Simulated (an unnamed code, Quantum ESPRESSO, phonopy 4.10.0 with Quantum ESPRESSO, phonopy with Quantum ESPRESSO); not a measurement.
# KAl (Pm-3m): what a setting does to phonons from forces

Wanted: convergence of finite-displacement phonons of KAl (Pm-3m).

Main program and level: Quantum ESPRESSO 7.5; DFT LDA, plane waves, GBRV ultrasoft pseudopotentials (first level).

The structure was built from a prototype and need not be the compound's stable phase.

**1. The starting structure**

Symmetry: Pm-3m, No. 221, cubic system. The conventional cell has a = 4.381 Å, b = 4.381 Å, c = 4.381 Å, α = 90.00°, β = 90.00°, γ = 90.00°. Nearest to Al lie 8 K at 3.79 Å. K has 8 Al at 3.79 Å nearest. Farther neighbours are not listed.

**2. A probe with smearing**

A cheap run with smearing and empty bands tells whether the crystal has a gap, which sets the smearing width and the k meshes later on.

This step: DFT LDA, scalar-relativistic, plane waves, PAW; PAW set soft_1 (unnamed code).

Input file input.yaml:

```yaml
crystal:
  lattice:
    - [4.38082218, 0.0, 0.0]
    - [0.0, 4.38082218, 0.0]
    - [0.0, 0.0, 4.38082218]
  atoms:
    - { symbol: Al, position: [0.0, 0.0, 0.0] }
    - { symbol: K, position: [0.5, 0.5, 0.5] }
kpoints:
  mp_grid: { grid: [4, 4, 4] }
hamiltonian:
  xc: lda
  pseudopotentials: { kind: paw, paw: { folder: soft_1 }, xc_functional: pbe }
scf:
  occupations: { method: gaussian, width: 0.1 }
output:
  forces: true
  stress: true
  eigenvalues: true
```

Started as:

```
$ dft run input.yaml --threads 4 --pin off --max-ram 9216MiB --backend cpu --events-out ev --progress --plain --runs-dir out
```

Numbers of over 12 decimals in the logs are rounded to 6 here.

What it wrote:

```text
Engine: dft, aarch64-unknown-linux-gnu
Pseudopotentials: kind: paw
Pseudopotential: Al, paw, valence charge 3, recommended cutoff 420 eV (normal), soft_1/Al.paw
Pseudopotential: K, paw, valence charge 9, recommended cutoff 420 eV (normal), soft_1/K.paw
Functional definition: SPW92
  exchange = slater_x
  correlation = pw_c
Crystal: 2 atoms, lattice volume = 84.075 Å³
Basis set: ecut = 420 eV, 1647 PW (Γ)
Bands: 10, of which v1, the nominal top of the filled ones, is band 6 counted from 1 (5 counted from 0)
Symmetry: 48 space group operations
Space group: Pm-3m (ITA 221), of the structure as read, at distance tolerance 4.4e-5 Å
k-points: 10 of 64
Non-local potential: Al, projectors of the file, l = 0: 2, l = 1: 2, l = 2: 1
Non-local potential: K, projectors of the file, l = 0: 3, l = 1: 2, l = 2: 2
PAW form: soft (Blöchl's): semilocal exchange-correlation on the pseudo side does not see the compensation charge
[...]
E_smearing   = -0.006648  (= −TS)
  E_closure    = -0.000000  (closes the sum)
  Σ components = -2007.785246   (vs F -2007.785246, Δ=0.00e0)
--- Forces (eV/Å), atoms counted from 1 ---
  atom   1  Al    -0.00000000     0.00000000     0.00000000
  atom   2  K      0.00000000     0.00000000     0.00000000
  max |Σ_I F_I| component: 3.02e-29 eV/Å
--- Stress (GPa, compression-positive) ---
       -2.663013       0.000000       0.000000
       -0.000000      -2.663013       0.000000
        0.000000      -0.000000      -2.663013
  P = ⅓ Tr σ = -2.6630 GPa (-26.630 kbar)
--- Band table (eV; the first three rows and the last of 10) ---
  k-point 0: bands = ["-28.2978", "-11.9653", "-11.9653", "-11.9653", "-2.9776", "4.4873", "4.4873", "4.4873", "5.1619", "5.1619"]
  k-point 1: bands = ["-28.2959", "-12.0112", "-11.9610", "-11.9610", "-2.5874", "2.1455", "4.5107", "4.5107", "5.5904", "6.3356"]
  k-point 2: bands = ["-28.2939", "-12.0563", "-11.9568", "-11.9568", "-2.0093", "0.7519", "4.5274", "4.5274", "6.4795", "7.5307"]
  k-point 9: bands = ["-28.2864", "-12.0274", "-12.0274", "-12.0274", "-0.6803", "2.1521", "2.1521", "2.1521", "5.8785", "5.8785"]
[key lines of the parts left out:]
SCF converged after 6 iterations
Free energy (F): -2007.785246 eV
Fermi energy:    2.388045 eV
```

Run time: 0.3 s. Hardware: 4 threads of Arm Neoverse V2, shared host; peak memory 0.27 GiB.

Worked out from the results:

```
pressure          : -2.663 GPa
volume per atom   : 42.04 Å³
gap on the k-mesh : 0 eV
```

No gap opens on this mesh, so smearing is kept; the start stands at -2.7 GPa.

**3. The level's own cell, Quantum ESPRESSO LDA**

A level has its own equilibrium cell, which is sought here. Plane waves with GBRV ultrasoft potentials: the basis doesn't move with the atoms and converges with the cutoff.

This step: DFT LDA, plane waves, GBRV ultrasoft pseudopotentials (Quantum ESPRESSO 7.5).

Input file relax.py:

```python
import os
import numpy as np
from ase.io import read, write
from ase.calculators.espresso import Espresso, EspressoProfile
from ase.constraints import FixSymmetry
from ase.optimize import BFGS
from ase.filters import FrechetCellFilter

def calculator(label):
    return Espresso(profile=EspressoProfile(command='mpirun -n 4 pw.x -nk 4', pseudo_dir=os.path.abspath('pseudo')), directory=label,
                    pseudopotentials={'Al': 'Al.upf', 'K': 'K.upf'}, kpts=(10, 10, 10),
                    input_data=dict(ecutwfc=54.0, ecutrho=324.0, occupations='smearing', smearing='fd', degauss=0.00735, conv_thr=1e-10,
                                    mixing_beta=0.7, electron_maxstep=200, tprnfor=True, tstress=True, disk_io='none'))

atoms = read('POSCAR')
atoms.set_constraint(FixSymmetry(atoms, symprec=1e-3))
atoms.calc = calculator('relax')
opt = BFGS(FrechetCellFilter(atoms), trajectory='relax.traj')
if not opt.run(fmax=0.002, steps=80):
    raise RuntimeError('relaxation not converged')
print('cell', atoms.cell.cellpar().round(4), 'volume per atom', round(atoms.get_volume() / len(atoms), 4))
```

Input file POSCAR:

```
Al K 
 1.0000000000000000
     4.3808221800000000    0.0000000000000000    0.0000000000000000
     0.0000000000000000    4.3808221800000000    0.0000000000000000
     0.0000000000000000    0.0000000000000000    4.3808221800000000
 Al  K  
   1   1
Direct
  0.0000000000000000  0.0000000000000000  0.0000000000000000
  0.5000000000000000  0.5000000000000000  0.5000000000000000
```

Started as:

```
$ python relax.py
```

What it wrote:

```text
[clock times left out]
Step          Energy          fmax
BFGS:    0     -864.162314        0.723463
BFGS:    1     -864.184189        0.699375
BFGS:    2     -864.406354        0.045327
BFGS:    3     -864.406952        0.017433
BFGS:    4     -864.407017        0.000428
cell [ 3.9609  3.9609  3.9609 90.     90.     90.    ] volume per atom 31.0701
```

The steps of the relaxation:

```csv
step,energy less that of the first step (eV),volume (Å³)
1,0.0000,84.07
2,-0.0219,82.78
3,-0.2440,61.33
4,-0.2446,62.46
5,-0.2447,62.14
```

```csv
"conventional cell, symmetrised",before,after,change
a (Å),4.381,3.961,-9.6 %
b (Å),4.381,3.961,-9.6 %
c (Å),4.381,3.961,-9.6 %
volume (Å³/atom),42.04,31.07,-26.1 %
```

Final coordinates:

```
Al K
1.0
     3.96087    0.00000    0.00000
     0.00000    3.96087    0.00000
     0.00000    0.00000    3.96087
Al K
1 1
Direct
  0.00000 0.00000 0.00000
  0.50000 0.50000 0.50000
```

Numbers from this step:

```yaml
volume_per_atom: 31.07 Å³
```

The cutoff is raised for this step, since the stress converges more slowly than the forces and a low one would shrink the cell.

**4. Displaced cells, k mesh 13×13×13**

At the zone centre all cells move alike, so single atoms of the unit cell are moved, by 0.02 Å along the few directions that symmetry leaves unlike.

Input file forces.py:

```python
import os
import numpy as np
from ase.io import read, write
from ase.calculators.espresso import Espresso, EspressoProfile
from glob import glob

def calculator(label):
    return Espresso(profile=EspressoProfile(command='mpirun -n 4 pw.x -nk 4', pseudo_dir=os.path.abspath('pseudo')), directory=label,
                    pseudopotentials={'Al': 'Al.upf', 'K': 'K.upf'}, kpts=(13, 13, 13),
                    input_data=dict(ecutwfc=40.0, ecutrho=240.0, occupations='smearing', smearing='fd', degauss=0.00735, conv_thr=1e-10,
                                    mixing_beta=0.7, electron_maxstep=200, tprnfor=True, tstress=False, disk_io='none'))

forces = []
for name in sorted(glob('POSCAR-*')):
    atoms = read(name, format='vasp')
    atoms.calc = calculator(name.replace('POSCAR', 'disp'))
    forces.append(atoms.get_forces())
    print(name, 'energy', round(atoms.get_potential_energy(), 6), 'eV  largest force', round(float(abs(forces[-1]).max()), 5), 'eV/A', flush=True)
np.save('forces.npy', np.array(forces))
```

Input file POSCAR:

```
Al K 
 1.0000000000000000
     3.9608743000000000    0.0000000000000000    0.0000000000000000
     0.0000000000000000    3.9608743000000000    0.0000000000000000
     0.0000000000000000    0.0000000000000000    3.9608743000000000
 Al  K  
   1   1
Direct
  0.0000000000000000  0.0000000000000000  0.0000000000000000
  0.5000000000000000  0.5000000000000000  0.5000000000000000
```

Input file displace.py:

```python
import phonopy
from phonopy.interface.calculator import read_crystal_structure, write_supercells_with_displacements

cell, info = read_crystal_structure('POSCAR', interface_mode='vasp')
ph = phonopy.Phonopy(cell, supercell_matrix=[1, 1, 1], primitive_matrix='P')
ph.generate_displacements(distance=0.02)
write_supercells_with_displacements('vasp', ph.supercell, ph.supercells_with_displacements)
ph.save('phonopy_disp.yaml')
print(len(ph.supercells_with_displacements), 'displaced supercells of', len(ph.supercell), 'atoms')
```

Started as:

```
$ python displace.py
$ python forces.py
```

What it wrote:

```text
POSCAR-001 energy -864.37351 eV  largest force 0.03632 eV/A
POSCAR-002 energy -864.37353 eV  largest force 0.03627 eV/A
```

The largest force component is 0.036 eV/Å. The forces are taken at 40 Ry, well under the cutoff of the relaxation, so they carry a larger basis error.

**5. Force constants by phonopy, k mesh 13×13×13**

Forces over shifts give the constants, symmetry fills in the rest, and the drift of the forces is removed so that the acoustic modes vanish at Γ.

Input file phonons.py:

```python
import numpy as np
import phonopy

ph = phonopy.load('phonopy_disp.yaml', produce_fc=False, is_nac=False)
f = np.load('forces.npy')
ph.forces = f - f.mean(axis=1, keepdims=True)
ph.produce_force_constants()
ph.symmetrize_force_constants()
ph.run_qpoints([[0, 0, 0]])
print('THz', np.round(ph.qpoints.frequencies[0], 3))
ph.set_irreps([0, 0, 0], degeneracy_tolerance=0.05)
ph.show_irreps()
```

Started as:

```
$ python phonons.py
```

What it wrote:

```text
THz [-0.    -0.     0.     5.271  5.271  5.271]

-------------------------------
  Irreducible representations
-------------------------------
q-point: [0. 0. 0.]
Point group: m-3m
Point group at q-point: m-3m

Original rotation matrices:

     1         2         3         4         5         6
 --------  --------  --------  --------  --------  --------
  1  0  0  -1  0  0   0 -1  0   0  1  0  -1  0  0   1  0  0
  0  1  0   0 -1  0   1  0  0  -1  0  0   0 -1  0   0  1  0
  0  0  1   0  0 -1   0  0  1   0  0 -1   0  0  1   0  0 -1

     7         8         9        10        11        12
 --------  --------  --------  --------  --------  --------
  0  1  0   0 -1  0   1  0  0  -1  0  0   0 -1  0   0  1  0
 -1  0  0   1  0  0   0 -1  0   0  1  0  -1  0  0   1  0  0
  0  0  1   0  0 -1   0  0 -1   0  0  1   0  0 -1   0  0  1

    13        14        15        16        17        18
 --------  --------  --------  --------  --------  --------
 -1  0  0   1  0  0   0  1  0   0 -1  0   0  0  1   0  0 -1
  0  1  0   0 -1  0   1  0  0  -1  0  0   1  0  0  -1  0  0
  0  0 -1   0  0  1   0  0 -1   0  0  1   0  1  0   0 -1  0

    19        20        21        22        23        24
 --------  --------  --------  --------  --------  --------
  0  0  1   0  0 -1   0  0  1   0  0 -1   0  0  1   0  0 -1
  0 -1  0   0  1  0  -1  0  0   1  0  0   0  1  0   0 -1  0
  1  0  0  -1  0  0   0 -1  0   0  1  0  -1  0  0   1  0  0

    25        26        27        28        29        30
 --------  --------  --------  --------  --------  --------
  0  0 -1   0  0  1   0  0 -1   0  0  1   0  0 -1   0  0  1
  1  0  0  -1  0  0   0 -1  0   0  1  0  -1  0  0   1  0  0
  0 -1  0   0  1  0  -1  0  0   1  0  0   0  1  0   0 -1  0

    31        32        33        34        35        36
 --------  --------  --------  --------  --------  --------
  0  0 -1   0  0  1   0  1  0   0 -1  0   1  0  0  -1  0  0
[...]
37        38        39        40        41        42
 --------  --------  --------  --------  --------  --------
[...]
43        44        45        46        47        48
 --------  --------  --------  --------  --------  --------
[...]
Transformation matrix:

 1.000  0.000  0.000
 0.000  1.000  0.000
 0.000  0.000  1.000

Rotation matrices after transformation matrix:

     E         i        C4        S4       C4^2       sgh
 --------  --------  --------  --------  --------  --------
[...]
C4        S4       C4^2       sgh       C2        sgd
 --------  --------  --------  --------  --------  --------
[...]
C4^2       sgh       C2        sgd       C3        S6
 --------  --------  --------  --------  --------  --------
[...]
C2        sgd       C3        S6        C4        S4
 --------  --------  --------  --------  --------  --------
[...]
C3        S6        C2        sgd       C3        S6
 --------  --------  --------  --------  --------  --------
[...]
C4        S4        C3        S6        C4        S4
 --------  --------  --------  --------  --------  --------
[...]
0  1  0   0 -1  0   0  0  1   0  0 -1   0  0  1   0  0 -1
  1  0  0  -1  0  0   1  0  0  -1  0  0   0 -1  0   0  1  0

    C3        S6        C2        sgd       C3        S6
 --------  --------  --------  --------  --------  --------
  0 -1  0   0  1  0  -1  0  0   1  0  0   0 -1  0   0  1  0
  0  0  1   0  0 -1   0  0  1   0  0 -1   0  0 -1   0  0  1
 -1  0  0   1  0  0   0  1  0   0 -1  0   1  0  0  -1  0  0

    C2        sgd       C3        S6        C4        S4
 --------  --------  --------  --------  --------  --------
 -1  0  0   1  0  0   0  1  0   0 -1  0   1  0  0  -1  0  0
  0  0 -1   0  0  1   0  0 -1   0  0  1   0  0 -1   0  0  1
  0 -1  0   0  1  0  -1  0  0   1  0  0   0  1  0   0 -1  0

Character table:

  1 (  -0.000): T1u
    ( 3,   0.0) ( 3, 180.0) ( 1,   0.0) ( 1, 180.0) ( 1, 180.0) ( 1,   0.0)
    ( 1,   0.0) ( 1, 180.0) ( 1, 180.0) ( 1,   0.0) ( 1, 180.0) ( 1,   0.0)
    ( 1, 180.0) ( 1,   0.0) ( 1, 180.0) ( 1,   0.0) ( 0,   0.0) ( 0,   0.0)
    ( 1, 180.0) ( 1,   0.0) ( 0,   0.0) ( 0,   0.0) ( 1,   0.0) ( 1, 180.0)
    ( 0,   0.0) ( 0,   0.0) ( 1, 180.0) ( 1,   0.0) ( 0,   0.0) ( 0,   0.0)
    ( 1,   0.0) ( 1, 180.0) ( 0,   0.0) ( 0,   0.0) ( 1,   0.0) ( 1, 180.0)
    ( 0,   0.0) ( 0,   0.0) ( 1, 180.0) ( 1,   0.0) ( 0,   0.0) ( 0,   0.0)
    ( 1, 180.0) ( 1,   0.0) ( 0,   0.0) ( 0,   0.0) ( 1,   0.0) ( 1, 180.0)

  4 (   5.271): T1u
    ( 3,   0.0) ( 3, 180.0) ( 1,   0.0) ( 1, 180.0) ( 1, 180.0) ( 1,   0.0)
    ( 1,   0.0) ( 1, 180.0) ( 1, 180.0) ( 1,   0.0) ( 1, 180.0) ( 1,   0.0)
    ( 1, 180.0) ( 1,   0.0) ( 1, 180.0) ( 1,   0.0) ( 0,   0.0) ( 0,   0.0)
    ( 1, 180.0) ( 1,   0.0) ( 0,   0.0) ( 0,   0.0) ( 1,   0.0) ( 1, 180.0)
    ( 0,   0.0) ( 0,   0.0) ( 1, 180.0) ( 1,   0.0) ( 0,   0.0) ( 0,   0.0)
    ( 1,   0.0) ( 1, 180.0) ( 0,   0.0) ( 0,   0.0) ( 1,   0.0) ( 1, 180.0)
    ( 0,   0.0) ( 0,   0.0) ( 1, 180.0) ( 1,   0.0) ( 0,   0.0) ( 0,   0.0)
    ( 1, 180.0) ( 1,   0.0) ( 0,   0.0) ( 0,   0.0) ( 1,   0.0) ( 1, 180.0)
```

Numbers from this step:

| Item | Value |
| --- | --- |
| highest optical zone-centre mode (no LO-TO term) | 175.8 cm⁻¹ |
| lowest optical zone-centre mode | 175.8 cm⁻¹ |

No LO-TO term; unit eigenvectors of the mass-weighted matrix. The modes at Γ (shares of kinetic energy by element, %):

```csv
mode,frequency (cm⁻¹),symmetry,Al %,K %
1,0.0,T1u,41,59
2,0.0,T1u,41,59
3,0.0,T1u,41,59
4,175.8,T1u,59,41
5,175.8,T1u,59,41
6,175.8,T1u,59,41
```

Displacements in mode 4 (175.8 cm⁻¹), the largest set to 1:
```
Al1  0.00  0.00  1.00
K2   0.00  0.00 -0.69
```

The lowest optical mode at Γ lies at 176 cm⁻¹.

**6. Displaced cells, k mesh 3×3×3**

Forces are sums over the zone, so the k mesh is scanned at a fixed cell.

forces.py: that of step 4 with these lines changed.

```diff
@@ -8,3 +8,3 @@
     return Espresso(profile=EspressoProfile(command='mpirun -n 4 pw.x -nk 4', pseudo_dir=os.path.abspath('pseudo')), directory=label,
-                    pseudopotentials={'Al': 'Al.upf', 'K': 'K.upf'}, kpts=(13, 13, 13),
+                    pseudopotentials={'Al': 'Al.upf', 'K': 'K.upf'}, kpts=(3, 3, 3),
                     input_data=dict(ecutwfc=40.0, ecutrho=240.0, occupations='smearing', smearing='fd', degauss=0.00735, conv_thr=1e-10,
```

POSCAR is that of step 4.

displace.py is that of step 4.

Started as:

```
$ python displace.py
$ python forces.py
```

What it wrote:

```text
POSCAR-001 energy -864.010016 eV  largest force 0.03329 eV/A
POSCAR-002 energy -864.010047 eV  largest force 0.03306 eV/A
```

The largest force component is 0.033 eV/Å.

**7. Force constants by phonopy, k mesh 3×3×3**

phonons.py is that of step 5.

Started as:

```
$ python phonons.py
```

What it wrote:

```text
THz [-0.     0.     0.     5.039  5.039  5.039]

-------------------------------
  Irreducible representations
-------------------------------
q-point: [0. 0. 0.]
Point group: m-3m
Point group at q-point: m-3m

Original rotation matrices:

     1         2         3         4         5         6
 --------  --------  --------  --------  --------  --------
  1  0  0  -1  0  0   0 -1  0   0  1  0  -1  0  0   1  0  0
  0  1  0   0 -1  0   1  0  0  -1  0  0   0 -1  0   0  1  0
  0  0  1   0  0 -1   0  0  1   0  0 -1   0  0  1   0  0 -1

     7         8         9        10        11        12
 --------  --------  --------  --------  --------  --------
[...]
13        14        15        16        17        18
 --------  --------  --------  --------  --------  --------
[...]
37        38        39        40        41        42
[...]
43        44        45        46        47        48
[...]
Transformation matrix:

 1.000  0.000  0.000
 0.000  1.000  0.000
 0.000  0.000  1.000

[...]
C4        S4       C4^2       sgh       C2        sgd
[...]
C4^2       sgh       C2        sgd       C3        S6
[...]
C2        sgd       C3        S6        C4        S4
[...]
C3        S6        C2        sgd       C3        S6
[...]
C4        S4        C3        S6        C4        S4
[...]
C3        S6        C2        sgd       C3        S6
 --------  --------  --------  --------  --------  --------
[...]
C2        sgd       C3        S6        C4        S4
 --------  --------  --------  --------  --------  --------
[...]
0  0 -1   0  0  1   0  0 -1   0  0  1   0  0 -1   0  0  1
  0 -1  0   0  1  0  -1  0  0   1  0  0   0  1  0   0 -1  0

Character table:

  1 (  -0.000): T1u
    ( 3,   0.0) ( 3, 180.0) ( 1,   0.0) ( 1, 180.0) ( 1, 180.0) ( 1,   0.0)
    ( 1,   0.0) ( 1, 180.0) ( 1, 180.0) ( 1,   0.0) ( 1, 180.0) ( 1,   0.0)
    ( 1, 180.0) ( 1,   0.0) ( 1, 180.0) ( 1,   0.0) ( 0,   0.0) ( 0,   0.0)
[...]
4 (   5.039): T1u
[...]
( 0,   0.0) ( 0,   0.0) ( 1, 180.0) ( 1,   0.0) ( 0,   0.0) ( 0,   0.0)
    ( 1, 180.0) ( 1,   0.0) ( 0,   0.0) ( 0,   0.0) ( 1,   0.0) ( 1, 180.0)
```

The highest optical mode goes from 176 cm⁻¹ in the first run to 168 cm⁻¹ in the same cell.

**8. Side by side: Quantum ESPRESSO LDA GBRV ultrasoft 40 (own cell), k 13x13x13 and Quantum ESPRESSO LDA GBRV ultrasoft 40, k 3x3x3**

Both runs label their modes, so like is set beside like.

Worked out from the results:

* root-mean-square difference: 7.72 cm⁻¹
* largest difference: 7.72 cm⁻¹

Optical modes, paired by symmetry label. Frequencies side by side, by row:

```csv
q (reciprocal lattice),mode,"Quantum ESPRESSO LDA GBRV ultrasoft 40 (own cell), k 13x13x13 (cm⁻¹)","Quantum ESPRESSO LDA GBRV ultrasoft 40, k 3x3x3 (cm⁻¹)"
0 0 0,4,175.8,168.1
0 0 0,5,175.8,168.1
0 0 0,6,175.8,168.1
```

The largest difference on the solved modes is 7.7 cm⁻¹, 4.4 % of the first level's highest frequency, on a mode that goes from 176 to 168 cm⁻¹.

**9. Forces on displaced atoms, k mesh 5×5×5**

forces.py: that of step 6 with these lines changed.

```diff
@@ -8,3 +8,3 @@
     return Espresso(profile=EspressoProfile(command='mpirun -n 4 pw.x -nk 4', pseudo_dir=os.path.abspath('pseudo')), directory=label,
-                    pseudopotentials={'Al': 'Al.upf', 'K': 'K.upf'}, kpts=(3, 3, 3),
+                    pseudopotentials={'Al': 'Al.upf', 'K': 'K.upf'}, kpts=(5, 5, 5),
                     input_data=dict(ecutwfc=40.0, ecutrho=240.0, occupations='smearing', smearing='fd', degauss=0.00735, conv_thr=1e-10,
```

POSCAR is that of step 6.

displace.py is that of step 6.

Started as:

```
$ python displace.py
$ python forces.py
```

What it wrote:

```text
POSCAR-001 energy -864.408652 eV  largest force 0.03583 eV/A
POSCAR-002 energy -864.408673 eV  largest force 0.03572 eV/A
```

The largest force component is 0.036 eV/Å.

[end of part 1 of 2]

[Host names and launcher messages were left out of these logs when they were recorded.]

[Logs are printed without paths, hosts, clocks, repeated set-up lines and the standing remarks that a program may print on its own settings, such as how far it seeks lower states.]

[Hosts, paths, dates, database ids (printed as entryN), source tags and the programs' standing remarks are cut or masked in the printed files.]
